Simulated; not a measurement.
## Li2SbCN (built on the sites of a database entry of Li2CN2), mode at Γ of 229.4i cm⁻¹, pattern of space group no. 1: energy from the parent against largest atomic shift, fitted and tested on a withheld row

System: Li2SbCN (built on the sites of a database entry of Li2CN2), mode at Γ of 229.4i cm⁻¹, pattern of space group no. 1, 2 Li, 1 C, 1 Sb and 1 N in the cell. Cell as run: a = 6.071, b = 6.071, c = 6.071 Å, angles 130.9, 130.9, 71.9°, 5 atoms. From the study “Li2SbCN (built on the sites of a database entry of Li2CN2): following an unstable mode”.

Method: DFT PBEsol, scalar-relativistic, plane waves, norm-conserving pseudopotentials. Settings shared by all rows: cutoff 1142.88 eV. Each path keeps the symmetry of its pattern, so a lower phase may lie along a pattern not tried. Spin-orbit coupling is left out, which can matter for the heavy elements here. The starting cell was built on a prototype and not taken from a measurement, so the phase need not exist.

Results; the value marked ? is withheld:

| largest atomic shift (Å) | energy from the parent (meV/atom) |
| --- | --- |
| 0 | 0.00 |
| 0.04 | ? |
| 0.08 | -2.00 |
| 0.14 | -6.01 |
| 0.22 | -14.17 |
| 0.32 | -27.23 |
| 0.45 | -42.97 |
| 0.6 | -42.07 |

What energy from the parent should the row at largest atomic shift = 0.04 Å hold? Fit a suitable law to the other rows.

**Law.** Measured from the parent, where it is zero, the energy is expanded in even powers of the amplitude, as for a mode whose two signs are alike. In symbols, E = c2 u² + c4 u⁴ + c6 u⁶, with energy from the parent in meV/atom.

**Fit.** Least squares on 6 rows gives c2 = -315.447, c4 = 456.249 and c6 = 264.934.

| largest atomic shift (Å) | computed | fit | computed − fit |
| --- | --- | --- | --- |
| 0.08 | -2.00 | -2.000 | 0.000 |
| 0.14 | -6.01 | -6.005 | -0.005 |
| 0.22 | -14.17 | -14.169 | -0.001 |
| 0.32 | -27.23 | -27.233 | 0.003 |
| 0.45 | -42.97 | -42.969 | -0.001 |
| 0.6 | -42.07 | -42.070 | 0.000 |

The quadratic term is negative, so the parent is unstable along this mode; the fit's minimum lies at u = 0.527 Å, 46.7 meV/atom down.

**Prediction.** At largest atomic shift = 0.04 Å the law predicts -0.504 meV/atom. The computed value is -0.50 meV/atom, within one unit of its last digit of the prediction. The row lies between zero, where the law vanishes, and the first fitted row, so this is an interpolation. The miss is of the size of the rounding of the printed values.

Measured cost of this study's runs, whether or not they are used above (PBEsol, Li2SbCN, 5 atoms, cutoff 1142.9 eV), all on 4 threads of Arm Neoverse V1, shared host:

| run | k-mesh | runs | wall time |
| --- | --- | --- | --- |
| SCF | 6×6×6 | 1 | 5.3 s |
| cell relaxation | 8×8×8 | 4 | 2.5 to 12 min each |
| DFPT phonons and Raman tensors | 8×8×8 | 1 | 26 min |
| SCF | 8×8×8 | 16 | 16 to 80 s each |
| cell relaxation | 6×6×6 | 1 | 94 s |

[Hosts, paths, dates, database ids (printed as entryN), source tags and the programs' standing remarks are cut or masked in the printed files.]
